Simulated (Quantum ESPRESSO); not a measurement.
# 1T-HfS2, 1 layer: parallel layout and speed, part 2 of 3

Aim: which layout of ranks, pools and threads brings 1T-HfS2, 1 layer to self-consistency fastest, and whether the result stays the same.

Quantum ESPRESSO 7.5; plane-wave DFT, PBE, GBRV ultrasoft pseudopotentials.

So far. Step 3 (Ground state: 4 ranks, 2 pools, 1 thread a rank): Counted from each run's own zero (the valence top), the vacuum level differs from the first run's by -1 meV.

## (4) Ground state: 4 ranks, 1 pool, 1 thread a rank

c2.in

```
&control
  prefix = 'c2'
  outdir = './out'
  pseudo_dir = './pseudo'
  calculation = 'scf'
  tprnfor = .true.
/
&system
  ibrav = 0
  nat = 3
  ntyp = 2
  ecutwfc = 40
  ecutrho = 200
  occupations = 'smearing'
  smearing = 'fd'
  degauss = 0.004
  assume_isolated = 'esm'
  esm_bc = 'bc1'
/
&electrons
  conv_thr = 1e-07
  mixing_beta = 0.4
  electron_maxstep = 120
  mixing_mode = 'local-TF'
/
ATOMIC_SPECIES
  S   32.0600  s_pbe_v1.4.uspp.F.UPF
  Hf  178.4900  hf_pbe_v1.uspp.F.UPF
CELL_PARAMETERS angstrom
  3.64000000000000 0.00000000000000 0.00000000000000
  -1.82000000000000 3.15233246977536 0.00000000000000
  0.00000000000000 0.00000000000000 20.21215919074174
ATOMIC_POSITIONS crystal
  S   0.666666666667 0.333333333333 -0.079461060059
  Hf  0.000000000000 0.000000000000 0.000000000000
  S   0.333333333333 0.666666666667 0.079461060059
K_POINTS automatic
  6 6 1 0 0 0
```

Run with:

```sh
$ OMP_NUM_THREADS=1 mpirun -n 4 pw.x -nk 1 -in c2.in > c2.out
```

The program printed:

```text
[banner, memory and clock lines left out]
Program PWSCF v.7.5 starts
[...]
Message from routine setup:
[...]
number of electrons       =        24.00
     number of Kohn-Sham states=           16
     kinetic-energy cutoff     =      40.0000  Ry
     charge density cutoff     =     200.0000  Ry
[...]
number of k points=     7  Fermi-Dirac smearing, width (Ry)=  0.0040
[...]
Dense  grid:    74811 G-vectors     FFT dimensions: (  32,  32, 180)
[...]
negative rho (up, down):  1.138E-01 0.000E+00
     Starting wfcs are   21 randomized atomic wfcs
[...]
negative rho (up, down):  1.041E-01 0.000E+00
[...]
estimated scf accuracy    <       1.05020437 Ry
[...]
negative rho (up, down):  8.196E-02 0.000E+00
[...]
estimated scf accuracy    <       0.69936847 Ry
[...]
negative rho (up, down):  8.304E-02 0.000E+00
[...]
estimated scf accuracy    <       0.33886525 Ry
[...]
negative rho (up, down):  8.743E-02 0.000E+00
[...]
estimated scf accuracy    <       0.33657033 Ry
[...]
negative rho (up, down):  1.084E-01 0.000E+00
[...]
estimated scf accuracy    <       0.07739440 Ry
[...]
negative rho (up, down):  1.193E-01 0.000E+00
[...]
estimated scf accuracy    <       0.13154853 Ry
[...]
negative rho (up, down):  1.173E-01 0.000E+00
[...]
estimated scf accuracy    <       0.28084087 Ry
[...]
negative rho (up, down):  1.102E-01 0.000E+00
[...]
estimated scf accuracy    <       0.24083480 Ry
[...]
negative rho (up, down):  1.109E-01 0.000E+00
[...]
estimated scf accuracy    <       0.04061245 Ry
[...]
negative rho (up, down):  1.110E-01 0.000E+00
[...]
estimated scf accuracy    <       0.02156500 Ry
[...]
negative rho (up, down):  1.102E-01 0.000E+00
[...]
estimated scf accuracy    <       0.00061090 Ry
[...]
negative rho (up, down):  1.102E-01 0.000E+00
[...]
estimated scf accuracy    <       0.00095583 Ry
[...]
negative rho (up, down):  1.121E-01 0.000E+00
[...]
estimated scf accuracy    <       0.00070206 Ry
[...]
negative rho (up, down):  1.119E-01 0.000E+00
[...]
estimated scf accuracy    <       0.00230953 Ry
[...]
negative rho (up, down):  1.113E-01 0.000E+00
[...]
estimated scf accuracy    <       0.00388926 Ry
[...]
negative rho (up, down):  1.113E-01 0.000E+00
[...]
estimated scf accuracy    <       0.00306690 Ry
[...]
negative rho (up, down):  1.111E-01 0.000E+00
[...]
estimated scf accuracy    <       0.00154477 Ry
[...]
negative rho (up, down):  1.116E-01 0.000E+00
[...]
estimated scf accuracy    <       0.00046848 Ry
[...]
negative rho (up, down):  1.115E-01 0.000E+00
[...]
estimated scf accuracy    <       0.00058912 Ry
[...]
negative rho (up, down):  1.115E-01 0.000E+00
[...]
estimated scf accuracy    <       0.00033194 Ry
[...]
negative rho (up, down):  1.112E-01 0.000E+00
[...]
estimated scf accuracy    <       0.00020917 Ry
[...]
negative rho (up, down):  1.110E-01 0.000E+00
[...]
estimated scf accuracy    <       0.00004212 Ry
[...]
negative rho (up, down):  1.112E-01 0.000E+00
[...]
estimated scf accuracy    <       0.00000781 Ry
[...]
negative rho (up, down):  1.112E-01 0.000E+00
[...]
estimated scf accuracy    <       0.00000637 Ry
[...]
negative rho (up, down):  1.112E-01 0.000E+00
[...]
estimated scf accuracy    <       0.00000546 Ry
[...]
negative rho (up, down):  1.112E-01 0.000E+00
[...]
estimated scf accuracy    <       0.00000398 Ry
[...]
negative rho (up, down):  1.112E-01 0.000E+00
[...]
estimated scf accuracy    <       0.00000418 Ry
[...]
negative rho (up, down):  1.113E-01 0.000E+00
[...]
estimated scf accuracy    <       0.00000346 Ry
[...]
negative rho (up, down):  1.112E-01 0.000E+00
[...]
estimated scf accuracy    <       0.00000296 Ry
[...]
negative rho (up, down):  1.113E-01 0.000E+00
[...]
estimated scf accuracy    <       0.00000040 Ry
[...]
negative rho (up, down):  1.113E-01 0.000E+00
[...]
estimated scf accuracy    <       0.00000015 Ry
[...]
negative rho (up, down):  1.113E-01 0.000E+00
[...]
the Fermi energy is    -5.8689 ev
!    total energy              =    -207.48963299 Ry
     estimated scf accuracy    <       0.00000008 Ry
     smearing contrib. (-TS)   =      -0.00000422 Ry
     internal energy E=F+TS    =    -207.48962877 Ry
[...]
one-electron contribution =     454.55347843 Ry
     hartree contribution      =    -231.51774381 Ry
     xc contribution           =     -92.45273534 Ry
     ewald contribution        =    -338.07262805 Ry
     convergence has been achieved in  32 iterations
     negative rho (up, down):  1.113E-01 0.000E+00
[...]
Total force =     0.094276     Total SCF correction =     0.000054
[...]
```

It took 51 s on 4 MPI ranks of Intel Xeon Platinum 8375C at 2.90GHz (Ice Lake), shared host; peak memory 0.72 GiB; 3.4 min of CPU time.

This step gave:

| Item | Value |
| --- | --- |
| Fermi energy | -5.869 eV |
| valence top, on the run's zero | -6.278 eV |
| conduction bottom, on the run's zero | -5.436 eV |
| gap by band count | 0.8427 eV |
| vacuum line at the lower end of the cell, over the valence top | 6.278 eV |
| vacuum line at the upper end of the cell, over the valence top | 6.278 eV |

The program's own clock; routines nest. Time by routine:

```csv
routine,wall time (s),calls
PWSCF,50.76,1
electrons,48.26,1
c_bands,17.52,32
cegterg,16.27,224
h_psi,13.34,1203
sum_band,12.97,32
fftw,12.48,24376
vloc_psi,11.66,1203
newd,10.65,33
mix_rho,6.43,32
ffts,3.04,3878
init_run,1.71,1
calbec,1.32,1455
h_psi:calbec,1.01,1203
```

Counted from each run's own zero (the valence top), the vacuum level differs from the first run's by +1 meV.

## (5) SCF with pw.x: 2 ranks, 2 pools, 2 threads a rank

c3.in is the input of step 4 with these lines changed:

```diff
@@ -1,3 +1,3 @@
 &control
-  prefix = 'c2'
+  prefix = 'c3'
   outdir = './out'
```

Run with:

```sh
$ OMP_NUM_THREADS=2 mpirun -n 2 pw.x -nk 2 -in c3.in > c3.out
```

The program printed:

```text
[banner, memory and clock lines left out]
Program PWSCF v.7.5 starts
[...]
Message from routine setup:
[...]
number of electrons       =        24.00
     number of Kohn-Sham states=           16
     kinetic-energy cutoff     =      40.0000  Ry
     charge density cutoff     =     200.0000  Ry
[...]
number of k points=     7  Fermi-Dirac smearing, width (Ry)=  0.0040
[...]
Dense  grid:    74811 G-vectors     FFT dimensions: (  32,  32, 180)
[...]
negative rho (up, down):  1.138E-01 0.000E+00
     Starting wfcs are   21 randomized atomic wfcs
[...]
negative rho (up, down):  1.041E-01 0.000E+00
[...]
estimated scf accuracy    <       1.05016283 Ry
[...]
negative rho (up, down):  8.192E-02 0.000E+00
[...]
estimated scf accuracy    <       0.70064533 Ry
[...]
negative rho (up, down):  8.351E-02 0.000E+00
[...]
estimated scf accuracy    <       0.32182024 Ry
[...]
negative rho (up, down):  8.891E-02 0.000E+00
[...]
estimated scf accuracy    <       0.30185694 Ry
[...]
negative rho (up, down):  1.066E-01 0.000E+00
[...]
estimated scf accuracy    <       0.06351826 Ry
[...]
negative rho (up, down):  1.140E-01 0.000E+00
[...]
estimated scf accuracy    <       0.04337560 Ry
[...]
negative rho (up, down):  1.126E-01 0.000E+00
[...]
estimated scf accuracy    <       0.08769386 Ry
[...]
negative rho (up, down):  1.097E-01 0.000E+00
[...]
estimated scf accuracy    <       0.04440604 Ry
[...]
negative rho (up, down):  1.098E-01 0.000E+00
[...]
estimated scf accuracy    <       0.06527858 Ry
[...]
negative rho (up, down):  1.108E-01 0.000E+00
[...]
estimated scf accuracy    <       0.05525078 Ry
[...]
negative rho (up, down):  1.117E-01 0.000E+00
[...]
estimated scf accuracy    <       0.03145902 Ry
[...]
negative rho (up, down):  1.112E-01 0.000E+00
[...]
estimated scf accuracy    <       0.01052754 Ry
[...]
negative rho (up, down):  1.114E-01 0.000E+00
[...]
estimated scf accuracy    <       0.00015520 Ry
[...]
negative rho (up, down):  1.113E-01 0.000E+00
[...]
estimated scf accuracy    <       0.00041474 Ry
[...]
negative rho (up, down):  1.108E-01 0.000E+00
[...]
estimated scf accuracy    <       0.00038495 Ry
[...]
negative rho (up, down):  1.108E-01 0.000E+00
[...]
estimated scf accuracy    <       0.00003125 Ry
[...]
negative rho (up, down):  1.111E-01 0.000E+00
[...]
estimated scf accuracy    <       0.00001400 Ry
[...]
negative rho (up, down):  1.112E-01 0.000E+00
[...]
estimated scf accuracy    <       0.00008011 Ry
[...]
negative rho (up, down):  1.113E-01 0.000E+00
[...]
estimated scf accuracy    <       0.00003890 Ry
[...]
negative rho (up, down):  1.113E-01 0.000E+00
[...]
estimated scf accuracy    <       0.00002126 Ry
[...]
negative rho (up, down):  1.114E-01 0.000E+00
[...]
estimated scf accuracy    <       0.00000607 Ry
[...]
negative rho (up, down):  1.113E-01 0.000E+00
[...]
the Fermi energy is    -5.8707 ev
!    total energy              =    -207.48963207 Ry
     estimated scf accuracy    <       0.00000010 Ry
     smearing contrib. (-TS)   =      -0.00000414 Ry
     internal energy E=F+TS    =    -207.48962792 Ry
[...]
one-electron contribution =     454.55388748 Ry
     hartree contribution      =    -231.51788345 Ry
     xc contribution           =     -92.45300392 Ry
     ewald contribution        =    -338.07262805 Ry
     convergence has been achieved in  22 iterations
     negative rho (up, down):  1.113E-01 0.000E+00
[...]
Total force =     0.093683     Total SCF correction =     0.000072
[...]
```

Elapsed: 79 s, on 2 MPI ranks; peak memory 0.66 GiB.

Read from the output:

```
Fermi energy                                                   : -5.871 eV
valence top, on the run's zero                                 : -6.281 eV
conduction bottom, on the run's zero                           : -5.437 eV
gap by band count                                              : 0.8448 eV
vacuum line at the lower end of the cell, over the valence top : 6.281 eV
vacuum line at the upper end of the cell, over the valence top : 6.281 eV
```

The program's own clock; routines nest. Time by routine:

```csv
routine,wall time (s),calls
PWSCF,78.78,1
electrons,72.88,1
c_bands,34.63,22
cegterg,31.21,88
h_psi,29.86,565
fftw,29.48,10446
vloc_psi,28.45,565
sum_band,16.35,22
newd,11.58,23
mix_rho,8.91,22
init_run,4.77,1
ffts,4.42,2628
v_of_rho,1.9,23
hinit0,1.69,1
```

Counted from each run's own zero (the valence top), the vacuum level differs from the first run's by +4 meV.

## (6) Ground state: 2 ranks, 1 pool, 2 threads a rank

c4.in is the input of step 5 with these lines changed:

```diff
@@ -1,3 +1,3 @@
 &control
-  prefix = 'c3'
+  prefix = 'c4'
   outdir = './out'
```

Run with:

```sh
$ OMP_NUM_THREADS=2 mpirun -n 2 pw.x -nk 1 -in c4.in > c4.out
```

The program printed:

```text
[banner, memory and clock lines left out]
Program PWSCF v.7.5 starts
[...]
Message from routine setup:
[...]
number of electrons       =        24.00
     number of Kohn-Sham states=           16
     kinetic-energy cutoff     =      40.0000  Ry
     charge density cutoff     =     200.0000  Ry
[...]
number of k points=     7  Fermi-Dirac smearing, width (Ry)=  0.0040
[...]
Dense  grid:    74811 G-vectors     FFT dimensions: (  32,  32, 180)
[...]
negative rho (up, down):  1.138E-01 0.000E+00
     Starting wfcs are   21 randomized atomic wfcs
[...]
negative rho (up, down):  1.041E-01 0.000E+00
[...]
estimated scf accuracy    <       1.05040564 Ry
[...]
negative rho (up, down):  8.185E-02 0.000E+00
[...]
estimated scf accuracy    <       0.70080202 Ry
[...]
negative rho (up, down):  8.349E-02 0.000E+00
[...]
estimated scf accuracy    <       0.29111923 Ry
[...]
negative rho (up, down):  8.948E-02 0.000E+00
[...]
estimated scf accuracy    <       0.27185779 Ry
[...]
negative rho (up, down):  1.064E-01 0.000E+00
[...]
estimated scf accuracy    <       0.05312045 Ry
[...]
negative rho (up, down):  1.136E-01 0.000E+00
[...]
estimated scf accuracy    <       0.02583349 Ry
[...]
negative rho (up, down):  1.108E-01 0.000E+00
[...]
estimated scf accuracy    <       0.05924725 Ry
[...]
negative rho (up, down):  1.086E-01 0.000E+00
[...]
estimated scf accuracy    <       0.01959402 Ry
[...]
negative rho (up, down):  1.100E-01 0.000E+00
[...]
estimated scf accuracy    <       0.34975065 Ry
[...]
negative rho (up, down):  1.107E-01 0.000E+00
[...]
estimated scf accuracy    <       0.04341768 Ry
[...]
negative rho (up, down):  1.116E-01 0.000E+00
[...]
estimated scf accuracy    <       0.03210171 Ry
[...]
negative rho (up, down):  1.119E-01 0.000E+00
[...]
estimated scf accuracy    <       0.00996017 Ry
[...]
negative rho (up, down):  1.114E-01 0.000E+00
[...]
estimated scf accuracy    <       0.00649402 Ry
[...]
negative rho (up, down):  1.109E-01 0.000E+00
[...]
estimated scf accuracy    <       0.00770943 Ry
[...]
negative rho (up, down):  1.098E-01 0.000E+00
[...]
estimated scf accuracy    <       0.00678575 Ry
[...]
negative rho (up, down):  1.098E-01 0.000E+00
[...]
estimated scf accuracy    <       0.01438688 Ry
[...]
negative rho (up, down):  1.097E-01 0.000E+00
[...]
estimated scf accuracy    <       0.01167155 Ry
[...]
negative rho (up, down):  1.097E-01 0.000E+00
[...]
estimated scf accuracy    <       0.00972328 Ry
[...]
negative rho (up, down):  1.103E-01 0.000E+00
[...]
estimated scf accuracy    <       0.01036640 Ry
[...]
negative rho (up, down):  1.117E-01 0.000E+00
[...]
estimated scf accuracy    <       0.00525762 Ry
[...]
negative rho (up, down):  1.127E-01 0.000E+00
[...]
estimated scf accuracy    <       0.00414868 Ry
[...]
negative rho (up, down):  1.127E-01 0.000E+00
[...]
estimated scf accuracy    <       0.00058995 Ry
[...]
negative rho (up, down):  1.114E-01 0.000E+00
[...]
estimated scf accuracy    <       0.00011870 Ry
[...]
negative rho (up, down):  1.113E-01 0.000E+00
[...]
estimated scf accuracy    <       0.00028397 Ry
[...]
negative rho (up, down):  1.118E-01 0.000E+00
[...]
estimated scf accuracy    <       0.00004801 Ry
[...]
negative rho (up, down):  1.117E-01 0.000E+00
[...]
estimated scf accuracy    <       0.00003622 Ry
[...]
negative rho (up, down):  1.114E-01 0.000E+00
[...]
estimated scf accuracy    <       0.00002387 Ry
[...]
negative rho (up, down):  1.113E-01 0.000E+00
[...]
estimated scf accuracy    <       0.00000314 Ry
[...]
negative rho (up, down):  1.113E-01 0.000E+00
[...]
estimated scf accuracy    <       0.00000097 Ry
[...]
negative rho (up, down):  1.113E-01 0.000E+00
[...]
estimated scf accuracy    <       0.00000085 Ry
[...]
negative rho (up, down):  1.113E-01 0.000E+00
[...]
estimated scf accuracy    <       0.00000011 Ry
[...]
negative rho (up, down):  1.113E-01 0.000E+00
[...]
the Fermi energy is    -5.8709 ev
!    total energy              =    -207.48963301 Ry
     estimated scf accuracy    <       0.00000004 Ry
     smearing contrib. (-TS)   =      -0.00000418 Ry
     internal energy E=F+TS    =    -207.48962884 Ry
[...]
one-electron contribution =     454.55677423 Ry
     hartree contribution      =    -231.52094957 Ry
     xc contribution           =     -92.45282545 Ry
     ewald contribution        =    -338.07262805 Ry
     convergence has been achieved in  32 iterations
     negative rho (up, down):  1.113E-01 0.000E+00
[...]
Total force =     0.094141     Total SCF correction =     0.000255
[...]
```

Run time: 74 s. Hardware: 2 MPI ranks; peak memory 0.6 GiB.

Numbers from this step:

```
gap by band count : 0.8438 eV
```

The program's own clock; routines nest. Time by routine:

```csv
routine,wall time (s),calls
PWSCF,72.89,1
electrons,69.8,1
c_bands,24.27,32
cegterg,21.95,224
sum_band,20.04,32
h_psi,18.65,1216
fftw,16.78,24252
vloc_psi,16.76,1216
newd,16.38,33
mix_rho,7.99,32
ffts,3.89,3814
init_run,2.14,1
v_of_rho,1.55,33
calbec,1.45,1468
```

Counted from each run's own zero (the valence top), the vacuum level differs from the first run's by +3 meV.

## (7) Ground state: 1 rank, 1 pool, 4 threads a rank

c5.in is the input of step 6 with these lines changed:

```diff
@@ -1,3 +1,3 @@
 &control
-  prefix = 'c4'
+  prefix = 'c5'
   outdir = './out'
```

Run with:

```sh
$ OMP_NUM_THREADS=4 pw.x -nk 1 -in c5.in > c5.out
```

The program printed:

```text
[banner, memory and clock lines left out]
Program PWSCF v.7.5 starts
[...]
Message from routine setup:
[...]
number of electrons       =        24.00
     number of Kohn-Sham states=           16
     kinetic-energy cutoff     =      40.0000  Ry
     charge density cutoff     =     200.0000  Ry
[...]
number of k points=     7  Fermi-Dirac smearing, width (Ry)=  0.0040
[...]
Dense  grid:    74811 G-vectors     FFT dimensions: (  32,  32, 180)
[...]
negative rho (up, down):  1.138E-01 0.000E+00
     Starting wfcs are   21 randomized atomic wfcs
[...]
negative rho (up, down):  1.041E-01 0.000E+00
[...]
estimated scf accuracy    <       1.05014446 Ry
[...]
negative rho (up, down):  8.183E-02 0.000E+00
[...]
estimated scf accuracy    <       0.70073517 Ry
[...]
negative rho (up, down):  8.353E-02 0.000E+00
[...]
estimated scf accuracy    <       0.30488549 Ry
[...]
negative rho (up, down):  9.052E-02 0.000E+00
[...]
estimated scf accuracy    <       0.28293277 Ry
[...]
negative rho (up, down):  1.083E-01 0.000E+00
[...]
estimated scf accuracy    <       0.04505416 Ry
[...]
negative rho (up, down):  1.142E-01 0.000E+00
[...]
estimated scf accuracy    <       0.04189469 Ry
[...]
negative rho (up, down):  1.132E-01 0.000E+00
[...]
estimated scf accuracy    <       0.06758435 Ry
[...]
negative rho (up, down):  1.100E-01 0.000E+00
[...]
estimated scf accuracy    <       0.03419664 Ry
[...]
negative rho (up, down):  1.095E-01 0.000E+00
[...]
estimated scf accuracy    <       0.03679141 Ry
[...]
negative rho (up, down):  1.105E-01 0.000E+00
[...]
estimated scf accuracy    <       0.04699268 Ry
[...]
negative rho (up, down):  1.116E-01 0.000E+00
[...]
estimated scf accuracy    <       0.03474819 Ry
[...]
negative rho (up, down):  1.106E-01 0.000E+00
[...]
estimated scf accuracy    <       0.00800811 Ry
[...]
negative rho (up, down):  1.115E-01 0.000E+00
[...]
estimated scf accuracy    <       0.00081464 Ry
[...]
negative rho (up, down):  1.107E-01 0.000E+00
[...]
estimated scf accuracy    <       0.00041765 Ry
[...]
negative rho (up, down):  1.108E-01 0.000E+00
[...]
estimated scf accuracy    <       0.00004688 Ry
[...]
negative rho (up, down):  1.111E-01 0.000E+00
[...]
estimated scf accuracy    <       0.00001925 Ry
[...]
negative rho (up, down):  1.110E-01 0.000E+00
[...]
estimated scf accuracy    <       0.00004016 Ry
[...]
negative rho (up, down):  1.112E-01 0.000E+00
[...]
estimated scf accuracy    <       0.00001614 Ry
[...]
negative rho (up, down):  1.114E-01 0.000E+00
[...]
estimated scf accuracy    <       0.00006999 Ry
[...]
negative rho (up, down):  1.114E-01 0.000E+00
[...]
estimated scf accuracy    <       0.00002592 Ry
[...]
negative rho (up, down):  1.114E-01 0.000E+00
[...]
estimated scf accuracy    <       0.00003528 Ry
[...]
negative rho (up, down):  1.114E-01 0.000E+00
[...]
estimated scf accuracy    <       0.00000662 Ry
[...]
negative rho (up, down):  1.113E-01 0.000E+00
[...]
estimated scf accuracy    <       0.00000119 Ry
[...]
negative rho (up, down):  1.113E-01 0.000E+00
[...]
estimated scf accuracy    <       0.00000063 Ry
[...]
negative rho (up, down):  1.113E-01 0.000E+00
[...]
estimated scf accuracy    <       0.00000032 Ry
[...]
negative rho (up, down):  1.113E-01 0.000E+00
[...]
estimated scf accuracy    <       0.00000012 Ry
[...]
negative rho (up, down):  1.113E-01 0.000E+00
[...]
the Fermi energy is    -5.8694 ev
!    total energy              =    -207.48963302 Ry
     estimated scf accuracy    <       0.00000007 Ry
     smearing contrib. (-TS)   =      -0.00000418 Ry
     internal energy E=F+TS    =    -207.48962883 Ry
[...]
one-electron contribution =     454.55360323 Ry
     hartree contribution      =    -231.51796735 Ry
     xc contribution           =     -92.45263667 Ry
     ewald contribution        =    -338.07262805 Ry
     convergence has been achieved in  27 iterations
     negative rho (up, down):  1.113E-01 0.000E+00
[...]
Total force =     0.094053     Total SCF correction =     0.000585
[...]
```

Run time: 2.5 min. Hardware: 1 MPI rank; peak memory 0.54 GiB.

Numbers from this step:

- Fermi energy: -5.869 eV
- valence top, on the run's zero: -6.279 eV
- conduction bottom, on the run's zero: -5.436 eV
- gap by band count: 0.8436 eV
- vacuum line at the lower end of the cell, over the valence top: 6.279 eV
- vacuum line at the upper end of the cell, over the valence top: 6.279 eV

The program's own clock; routines nest. Time by routine:

```csv
routine,wall time (s),calls
PWSCF,151.5,1
electrons,143.6,1
c_bands,69.84,27
cegterg,65.77,189
fftw,64.07,21344
h_psi,63.36,1133
vloc_psi,61.39,1133
sum_band,36.98,27
newd,26.99,28
mix_rho,8.66,27
init_run,6.2,1
ffts,4.22,3253
init_us_2,2.36,392
v_of_rho,2.14,28
```

Counted from each run's own zero (the valence top), the vacuum level differs from the first run's by +2 meV.

(Part 2 of 3 ends here.)

[Logs are printed without paths, hosts, clocks, repeated set-up lines and the standing remarks that a program may print on its own settings, such as how far it seeks lower states.]

[Hosts, paths, dates, database ids (printed as entryN), source tags and the programs' standing remarks are cut or masked in the printed files.]

[Maps of the electrostatic potential energy from the unnamed code leave out the sawtooth potential of an applied field or a dipole correction, so their vacuum need not be flat; planar profiles and work functions include it.]
